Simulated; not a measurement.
## What other settings do to the phonons of BiP (model cell, started as zinc blende)

Aim: a phonon run on BiP (model cell, started as zinc blende) at the usual settings, then tests of other inputs against it.

Method: DFT r2SCAN, scalar-relativistic, plane waves, PAW.

The structure was built from a prototype and need not be the compound's stable phase.

### Step 1. The starting structure

Symmetry: F-43m, No. 216, cubic system. The conventional cell has a = 6.465 Å, b = 6.465 Å, c = 6.465 Å, α = 90.00°, β = 90.00°, γ = 90.00°. Nearest to Bi lie 4 P at 2.80 Å. Nearest to P lie 4 Bi at 2.80 Å. Farther neighbours are not listed.

### Step 2. Linear response at the zone centre

The cell comes from relaxations at this level that are not shown. The zone centre comes first: it holds the modes that light can see, as far as symmetry allows. No field response is asked, since the mesh shows no gap.

input.yaml reads:

```yaml
crystal:
  lattice:
    - [0.0, 3.2326122068, 3.2326122068]
    - [3.2326122068, 0.0, 3.2326122068]
    - [3.2326122068, 3.2326122068, 0.0]
  atoms:
    - { symbol: Bi, position: [0.0, 0.0, 0.0] }
    - { symbol: P, position: [0.25, 0.25, 0.25] }
kpoints:
  mp_grid: { grid: [12, 12, 12] }
hamiltonian:
  xc: r2scan
scf:
  occupations: { method: methfessel_paxton, width: 0.2 }
output:
  eigenvalues: true
phonons:
  method: dfpt
```

Run with:

```console
$ dft run input.yaml --threads 4 --pin off --max-ram 7168MiB --backend cpu --events-out ev --progress --plain --runs-dir out
```

Numbers of over 12 decimals in the logs are rounded to 6 here.

The program printed:

```text
Engine: dft, aarch64-unknown-linux-gnu
Pseudopotentials: kind: paw
Pseudopotential: Bi, paw, valence charge 15, recommended cutoff 500 eV (meta_gga), Bi.paw
Pseudopotential: P, paw, valence charge 5, recommended cutoff 500 eV (meta_gga), P.paw
Functional definition: r2SCAN
  parameter k0 = 0.174
  parameter k1 = 0.065
  parameter a1 = 4.9479
  exchange = r2scan_x(k0 = k0, k1 = k1, a1 = a1)
  correlation = r2scan_c
Crystal: 2 atoms, lattice volume = 67.560 Å³
Basis set: ecut = 500 eV, 1687 PW (Γ), exchange–correlation on 180×180×180 points (125 copies of the dense FFT grid, shifted against one another)
Bands: 14, of which v1, the nominal top of the filled ones, is band 10 counted from 1 (9 counted from 0)
Symmetry: 24 space group operations
k-points: 280 of 1728 (irreducible under 4 space group operations, time reversal used)
Non-local potential: Bi, projectors of the file, l = 0: 2, l = 1: 2, l = 2: 2, l = 3: 2
Non-local potential: P, projectors of the file, l = 0: 2, l = 1: 2, l = 2: 2
PAW form: soft (Blöchl's): semilocal exchange-correlation on the pseudo side does not see the compensation charge
PAW frozen core: Bi, regenerated for the run's functional (the file was generated under x = pbe(κ = 0.804, μ = 0.219515), c = pbe(β = 0.066725))
PAW frozen core: P, regenerated for the run's functional (the file was generated under x = pbe(κ = 0.804, μ = 0.219515), c = pbe(β = 0.066725))
PAW one-centre angular grid: Bi, 590 points (default); XC on 160 Gauss nodes
PAW one-centre angular grid: P, 302 points (default); XC on 160 Gauss nodes
Initial density: superposition of atomic densities (neutral atoms: chi_scale 0, normalization atom), corrected by the library's trained network
Initial wavefunctions: pseudopotential atomic-orbital guess
Functional: x = r2scan, c = r2scan; τ floored in thin density (d = 2e-4 eV/Å³)
SCF iter   1: F=—  HF=-13169.388003 eV  |F-HF|=—  |Δ(HF+E_count)|=         —  Δρ=2.93e-3  dr2=5.09e-3  dr2_τ=2.65e-3  ethr=1.77e-3  ⟨swp⟩=5.4  Hψ=22736  notcnv=0
preconditioner: auto → Kerker (q_TF=auto, 2.227 Å⁻¹)  [metal: Δε(μ)=0.046 eV  Ē_g=9.311 eV  σ=0.200 eV  W_gap=0.19  n_scr=14 (ndim 8)  ℏωp=14.3 eV  f_vac=0.025  D(μ)=0.89/eV (n_scr^D=0)]
SCF iter   2: F=—  HF=-13169.391883 eV  |F-HF|=—  |Δ(HF+E_count)|=   3.88e-3  S|Δr|=    0.00e0  Δρ=1.73e-3  dr2=1.94e-3  dr2_τ=7.85e-5  ethr=2.55e-5  ⟨swp⟩=2.7  Hψ=9298  notcnv=0
SCF iter   3: F=—  HF=-13169.391999 eV  |F-HF|=—  |Δ(HF+E_count)|=   1.16e-4  S|Δr|=    0.00e0  Δρ=2.75e-4  dr2=1.03e-4  dr2_τ=2.61e-6  ethr=9.71e-6  ⟨swp⟩=2.2  Hψ=5643  notcnv=0
SCF iter   4: F=—  HF=-13169.392026 eV  |F-HF|=—  |Δ(HF+E_count)|=   2.77e-5  S|Δr|=    0.00e0  Δρ=1.19e-4  dr2=1.58e-5  dr2_τ=1.87e-7  ethr=5.15e-7  ⟨swp⟩=2.0  Hψ=4901  notcnv=0
SCF iter   5: F=—  HF=-13169.392027 eV  |F-HF|=—  |Δ(HF+E_count)|=   4.23e-7  S|Δr|=    0.00e0  Δρ=3.58e-5  dr2=2.00e-6  dr2_τ=6.84e-8  ethr=7.89e-8  ⟨swp⟩=2.0  Hψ=4897  notcnv=0
SCF iter   6: F=—  HF=-13169.392036 eV  |F-HF|=—  |Δ(HF+E_count)|=   8.98e-6  S|Δr|=    0.00e0  Δρ=1.45e-5  dr2=1.93e-7  dr2_τ=7.73e-9  ethr=9.99e-9  ⟨swp⟩=2.0  Hψ=4927  notcnv=0
SCF iter   7: F=—  HF=-13169.392036 eV  |F-HF|=—  |Δ(HF+E_count)|=   1.12e-7  S|Δr|=    0.00e0  Δρ=3.74e-6  dr2=9.92e-9  dr2_τ=4.61e-10  ethr=9.65e-10  ⟨swp⟩=3.0  Hψ=8121  notcnv=0
SCF iter   8: F=—  HF=-13169.392036 eV  |F-HF|=—  |Δ(HF+E_count)|=   1.11e-8  S|Δr|=    0.00e0  Δρ=9.11e-7  dr2=6.97e-10  dr2_τ=9.52e-12  ethr=4.96e-11  ⟨swp⟩=2.1  Hψ=5406  notcnv=0
SCF iter   9: F=—  HF=-13169.392036 eV  |F-HF|=—  |Δ(HF+E_count)|=  3.20e-10  S|Δr|=    0.00e0  Δρ=2.03e-7  dr2=6.79e-11  dr2_τ=2.99e-13  ethr=3.49e-12  ⟨swp⟩=2.0  Hψ=5114  notcnv=0
SCF iter  10: F=-13169.392036 eV  HF=-13169.392036 eV  |F-HF|=3.64e-12  |Δ(HF+E_count)|=  9.64e-11  S|Δr|=    0.00e0  Δρ=7.36e-8  dr2=7.11e-12  dr2_τ=7.25e-14  ethr=1.00e-12  ⟨swp⟩=8.7  Hψ=25393  notcnv=0
SCF 1 converged in 10 iterations: F = -13169.392036 eV  dr2 = 7.11e-12
  Residual-converged pass: ⟨swp⟩=1.1  Hψ=5078  notcnv=0  max |occ|·‖R‖ = 7.1e-9 eV (tolerance 1.0e-8 eV)  dr2=7.11e-12  dr2_τ=7.25e-14  dr2_onsite=7.34e-14  max |Δocc| = 2.1e-10
  greatest PAW one-centre occupation: 0.986 electrons in one spin orbital (limit 2), on the Bi atom at site 0 (counted from 0), in its partial waves of l = 2
DFPT response loops at Γ: preconditioner auto → Kerker (q_TF=auto, 2.227 Å⁻¹) (partly filled bands, converged f_vac=0.034); β = 1.00, the filter's whole step (`scf.mixing.beta` (0.50) is not read by the response loops under this deck's `scf.mixing.preconditioner`; to damp them name `kerker` or `kerker_dos`, under which they read `scf.mixing.beta`, and type it under 1.00, their step now; both keys bind the ground state too); Broyden in place of MSR1
SCF converged after 10 iterations
Stability not checked: this state was not tested for a lower state beside it, because cold or Methfessel-Paxton smearing, or corrected tetrahedra, fill the levels in a way that the test cannot read (fill_not_monotonic; see scf.lower_state_search)
Free energy (F): -13169.392036 eV
Harris-Foulkes:  -13169.392036 eV  (|F-HF|=3.64e-12)
Internal energy: -13169.391040 eV  (E = F + TS)
E sigma→0 (E₀):  -13169.391787 eV
Entropy (-TS):   -0.000996 eV (-0.498 meV/atom)
Fermi energy:    6.391544 eV
--- Per-component energies (eV) ---
  E_band       = -170.768719
  E_kinetic    = 367.891734
  E_local      = -1897.622096  (includes V_loc(G=0)·N_el)
  E_nonlocal   = 595.585310
  E_hartree    = 636.102048
  E_xc         = -197.885979
  E_vxc        = -219.901156  (∫ρ·V_xc dr)
  E_paw        = -11263.836356  (= ΣΔE_a)
  E_vpaw       = -302.872219  (= ΣTr[D̂ρ^β])
  E_aug_tail   = -0.000264  (compensation charges beyond the density's cutoff)
  E_vtau       = 13.945823  (kinetic-family band-sum trace: ∫τ·v_τ [+ j·A + Jᵃ·Aᵃ] dr)
  E_ewald      = -1410.410141
  E_core_change = 0.784705  (= ΣΔE_core)
  E_smearing   = -0.000996  (= −TS)
  E_closure    = 0.000000  (closes the sum)
  Σ components = -13169.392036   (vs F -13169.392036, Δ=0.00e0)
--- Band table (eV; the first three rows and the last of 280) ---
  k-point 0: bands = [... 6 lower, 0.1073, 4.4399, 4.4399, 4.4399, 7.2908, 7.2908, 7.2908, 10.8946]
  k-point 1: bands = [... 6 lower, -0.1240, 4.3529, 4.3529, 4.4394, 7.3867, 7.4155, 7.4155, 11.2204]
  k-point 2: bands = [... 6 lower, -0.7112, 4.1459, 4.1459, 4.3591, 7.7153, 7.7153, 7.7796, 11.9679]
  k-point 279: bands = [... 6 lower, -4.0964, 2.1252, 2.1946, 6.7738, 8.0444, 8.9089, 10.1287, 12.7415]
--- Phonons (Γ-DFPT): 2 representative perturbations + reference, on 280 of 1728 k-points (Σ response iterations 15) ---
  k mesh reduced under 4 symmetry operations, with k and −k counted as one. Each operation leaves every solved perturbation unchanged. A smaller set is not considered because the functional reads the kinetic-energy density
  ASR residual: 1.084e-4 → 0.000e0 eV/Å²; symmetrization residual: 6.276e-6 eV/Å²
  ASR residual per site (eV/Å²): 3.34e-5 1.08e-4
  Γ frequencies (cm⁻¹): 0.00 0.00 0.00 217.53 217.53 217.53
  non-analytic LO–TO correction: not included (Born effective charges unavailable; polar crystals: no LO–TO splitting at Γ)
```

Run time: 77 s. Hardware: 4 threads of Arm Neoverse V2, shared host; peak memory 2.5 GiB.

Reading the cycles: dr2 is the Hartree energy of the density residual (eV), the measure of convergence; HF is the Harris–Foulkes estimate of the energy, which meets the free energy F at convergence.

This step gave:

| Property | Result |
| --- | --- |
| volume per atom | 33.78 Å³ |
| gap on the k-mesh | 0 eV |
| sum-rule residual before enforcement | 1.08e-4 eV/Å² |
| point group | -43m |
| highest optical mode at the zone centre (no LO-TO term) | 217.5 cm⁻¹ |
| lowest optical zone-centre mode | 217.5 cm⁻¹ |

Patterns of degenerate modes are one choice out of their space. Modes at Γ, with each element's share of the kinetic energy:

```
mode  frequency (cm⁻¹)  symmetry  Bi %  P %
   1               0.0  acoustic    87   13
   2               0.0  acoustic    87   13
   3               0.0  acoustic    87   13
   4             217.5        T2    13   87
   5             217.5        T2    13   87
   6             217.5        T2    13   87
```

Displacements in mode 4 (217.5 cm⁻¹), the largest set to 1:
```
Bi1  0.00 -0.15  0.00
P2   0.00  1.00  0.00
```

Before it was imposed, the acoustic sum rule was missed by 1.1e-4 eV/Å². Small misses are needed for a sound result but don't prove that mesh and cutoff are converged. The lowest optical mode is real, 218 cm⁻¹.

### Step 3. Phonons on a q mesh

Stability and thermal properties need the whole zone. Linear response on a 2×2×2 q mesh gives force constants as far as a supercell of that size would.

input.yaml, as its differences from that of step 2:

```diff
@@ -18 +18,8 @@
   method: dfpt
+  qmesh: [2, 2, 2]
+  temperatures: { t_max: 1000, t_step: 50 }
+  qpath:
+    path:
+      - [[0.0, 0.0, 0.0], [-0.5, -0.5, 0.0], [-0.375, -0.375, 0.25]]
+      - [[-0.375, 0.0, 0.375], [0.0, 0.0, 0.0], [0.0, 0.0, 0.5], [-0.5, -0.25, 0.25], [-0.5, -0.5, 0.0]]
+    npoints: 10
```

The program printed:

```text
Warning: phonons: the dynamical matrix that this run interpolates holds no multipole term above the dipole-dipole one, and a site of this crystal is no centre of inversion, so its interpolated transverse optical and acoustic branches and sound speeds can stay off near Gamma, and the density of states and the thermodynamics with them. What a run solves at a wave vector of phonons.qpoints, Gamma apart, where the deck admits one, is free of this, and under fd what a larger phonons.supercell samples
[...]
Crystal: 2 atoms, lattice volume = 67.560 Å³
Basis set: ecut = 500 eV, 1687 PW (Γ), exchange–correlation on 180×180×180 points (125 copies of the dense FFT grid, shifted against one another)
Bands: 14, of which v1, the nominal top of the filled ones, is band 10 counted from 1 (9 counted from 0)
Symmetry: 24 space group operations
k-points: 280 of 1728 (irreducible under 4 space group operations, time reversal used)
[...]
SCF iter   1: F=—  HF=-13169.388003 eV  |F-HF|=—  |Δ(HF+E_count)|=         —  Δρ=2.93e-3  dr2=5.09e-3  dr2_τ=2.65e-3  ethr=1.77e-3  ⟨swp⟩=5.4  Hψ=22736  notcnv=0
[...]
SCF iter  10: F=-13169.392036 eV  HF=-13169.392036 eV  |F-HF|=3.64e-12  |Δ(HF+E_count)|=  9.64e-11  S|Δr|=    0.00e0  Δρ=7.36e-8  dr2=7.11e-12  dr2_τ=7.25e-14  ethr=1.00e-12  ⟨swp⟩=8.7  Hψ=25393  notcnv=0
SCF 1 converged in 10 iterations: F = -13169.392036 eV  dr2 = 7.11e-12
[...]
Basis set: ecut = 500 eV, 1687 PW (Γ), exchange–correlation on 144×144×144 points (64 copies of the dense FFT grid, shifted against one another)
k-points: 72 of 1728 (time reversal used)
[...]
iter 1 solved again at ethr=4.96e-8 eV; its pass at ethr=3.10e-3 eV (dr2=9.93e-6 eV) is discarded
SCF iter   1: F=—  HF=-13169.392039 eV  |F-HF|=—  |Δ(HF+E_count)|=         —  Δρ=2.38e-7  dr2=5.16e-11  dr2_τ=4.76e-12  ethr=4.96e-8  ⟨swp⟩=5.0  Hψ=9691  notcnv=0
eigensolver tolerance schedule: the retry pair's looser diagonalisation over-reported the residual by 192353.12 of it (diagonalisation noise at an unbounded share of the residual, at the tolerance the schedule requests for it); recorded, not acted on — ethr = c·dr2/N_el stays at c = 1.0e-1
[...]
SCF iter   2: F=—  HF=-13169.392036 eV  |F-HF|=—  |Δ(HF+E_count)|=   3.31e-6  S|Δr|=    0.00e0  Δρ=1.06e-7  dr2=5.02e-12  dr2_τ=5.56e-12  ethr=1.00e-12  ⟨swp⟩=5.0  Hψ=6334  notcnv=0
SCF iter   3: F=-13169.392036 eV  HF=-13169.392036 eV  |F-HF|=7.28e-12  |Δ(HF+E_count)|=  2.18e-11  S|Δr|=    0.00e0  Δρ=7.30e-8  dr2=2.68e-12  dr2_τ=1.39e-13  ethr=1.00e-12  ⟨swp⟩=1.1  Hψ=2309  notcnv=0
SCF 2 converged in 3 iterations: F = -13169.392036 eV  dr2 = 2.68e-12
phonons: the bands overlap, so this run is a metal and interpolates without the dipole-dipole term. If the crystal is really an insulator or semiconductor, its LO-TO splitting is missing
[...]
NSCF: frozen V_eff on 72 k-points
WARN: eigensolver did not converge in 32 slots of this pass, the one above among them; of largest residual over every band (k=15): 1 band(s) unlocked (lowest unlocked band 13, counted from 0; max residual 1.88e-1 eV among the unlocked bands, 1.88e-1 eV over every band); of lowest unlocked band (k=2): band 13
[...]
SCF converged after 10 iterations
[...]
Free energy (F): -13169.392036 eV
[...]
Internal energy: -13169.391040 eV  (E = F + TS)
E sigma→0 (E₀):  -13169.391787 eV
Entropy (-TS):   -0.000996 eV (-0.498 meV/atom)
Fermi energy:    6.391544 eV
[...]
--- Band table (eV; the first three rows and the last of 280) ---
  k-point 0: bands = [... 6 lower, 0.1073, 4.4399, 4.4399, 4.4399, 7.2908, 7.2908, 7.2908, 10.8946]
  k-point 1: bands = [... 6 lower, -0.1240, 4.3529, 4.3529, 4.4394, 7.3867, 7.4155, 7.4155, 11.2204]
  k-point 2: bands = [... 6 lower, -0.7112, 4.1459, 4.1459, 4.3591, 7.7153, 7.7153, 7.7796, 11.9679]
  k-point 279: bands = [... 6 lower, -4.0964, 2.1252, 2.1946, 6.7738, 8.0444, 8.9089, 10.1287, 12.7415]
[...]
ASR residual: 1.084e-4 → 0.000e0 eV/Å²; symmetrization residual: 6.276e-6 eV/Å²
  ASR residual per site (eV/Å²): 3.34e-5 1.08e-4
  Γ frequencies (cm⁻¹): 0.00 0.00 0.00 217.53 217.53 217.53
--- Phonons (arbitrary-q DFPT): 3 irreducible q on the 2×2×2 mesh ---
  q = [0.0000, 0.0000, 0.0000] (star 1, of the zone-centre solve; hermiticity 2.67e-6, symmetrization 1.28e-13): 0.00 0.00 0.00 217.53 217.53 217.53
  q = [0.0000, 0.0000, -0.5000] (star 4, 2 solved perturbations on 476 of 1728 k-point pairs; hermiticity 1.87e-6, symmetrization 2.53e-13): 6.83 6.83 82.75 190.65 190.65 190.76
  q = [0.0000, -0.5000, -0.5000] (star 3, 4 solved perturbations in 886 linear systems a pass and spin channel, the states on 280 of 1728 k-point pairs; hermiticity 1.05e-5, symmetrization 6.47e-13): -56.73 -56.73 64.24 74.37 74.37 221.97
  sum rule: each row above includes the acoustic sum rule's correction from the zone centre's row sums; it moved no ω² by more than (0.98 cm⁻¹)²
  mesh force constants: q→R imaginary residual 1.09e-17; ASR residual 1.084e-4 → 0.000e0 eV/Å²; symmetrization residual 3.553e-15 eV/Å²
  interpolated dispersion: 62 rows × 6 modes
  density of states and harmonic sums: on the 18×18×18 q-mesh, interpolated from the force constants of a 2×2×2 supercell (no non-analytic term)
  largest difference from the sums on the solved wave vectors: F 1.10e-1 eV, S 1.15e-4 and C_V 1.33e-5 eV/K
  zero-point energy: 0.037866 eV/cell   skipped modes (ω ≤ 0): 214, of them read as no rigid motion or as one in doubt: 211 (1.070e0 modes/cell left out, lowest -59.45 cm⁻¹)   left out of the sums: 1.78e-1 of the cell's modes: C_V's classical limit lies that fraction below 3 k_B per atom; for a crystal, a wire or a layer, F and S can be off by more, and a phonons.interpolated_qmesh denser along its periods is the remedy for the sampling
```

Wall time 5.3 min (4 threads); peak memory 3 GiB.

This step gave:

```
lowest frequency on the path                            : -59.47 cm⁻¹
highest frequency on the path or at a solved wavevector : 226.2 cm⁻¹
lowest mode on the q mesh (acoustic modes at Γ apart)   : -56.73 cm⁻¹
```

Frequencies (cm⁻¹) solved at each irreducible wavevector; negative means imaginary. Frequencies by wavevector, by row:

```
q in reciprocal lattice units  star  mode 1  mode 2  mode 3  mode 4  mode 5  mode 6
                        0 0 0     1       0       0       0   217.5   217.5   217.5
                     0 0 -0.5     4     6.8     6.8    82.8   190.7   190.7   190.8
                  0 -0.5 -0.5     3   -56.7   -56.7    64.2    74.4    74.4     222
```

Symmetry leaves 3 wavevectors to solve. The lowest mode among them, the acoustic zeros apart, lies at q = (0, -0.5, -0.5) and is imaginary, 56.7i cm⁻¹, so the energy falls along it.

[end of part 1 of 2]

[Logs are printed without paths, hosts, clocks, repeated set-up lines and the standing remarks that a program may print on its own settings, such as how far it seeks lower states.]

[Hosts, paths, dates, database ids (printed as entryN), source tags and the programs' standing remarks are cut or masked in the printed files.]
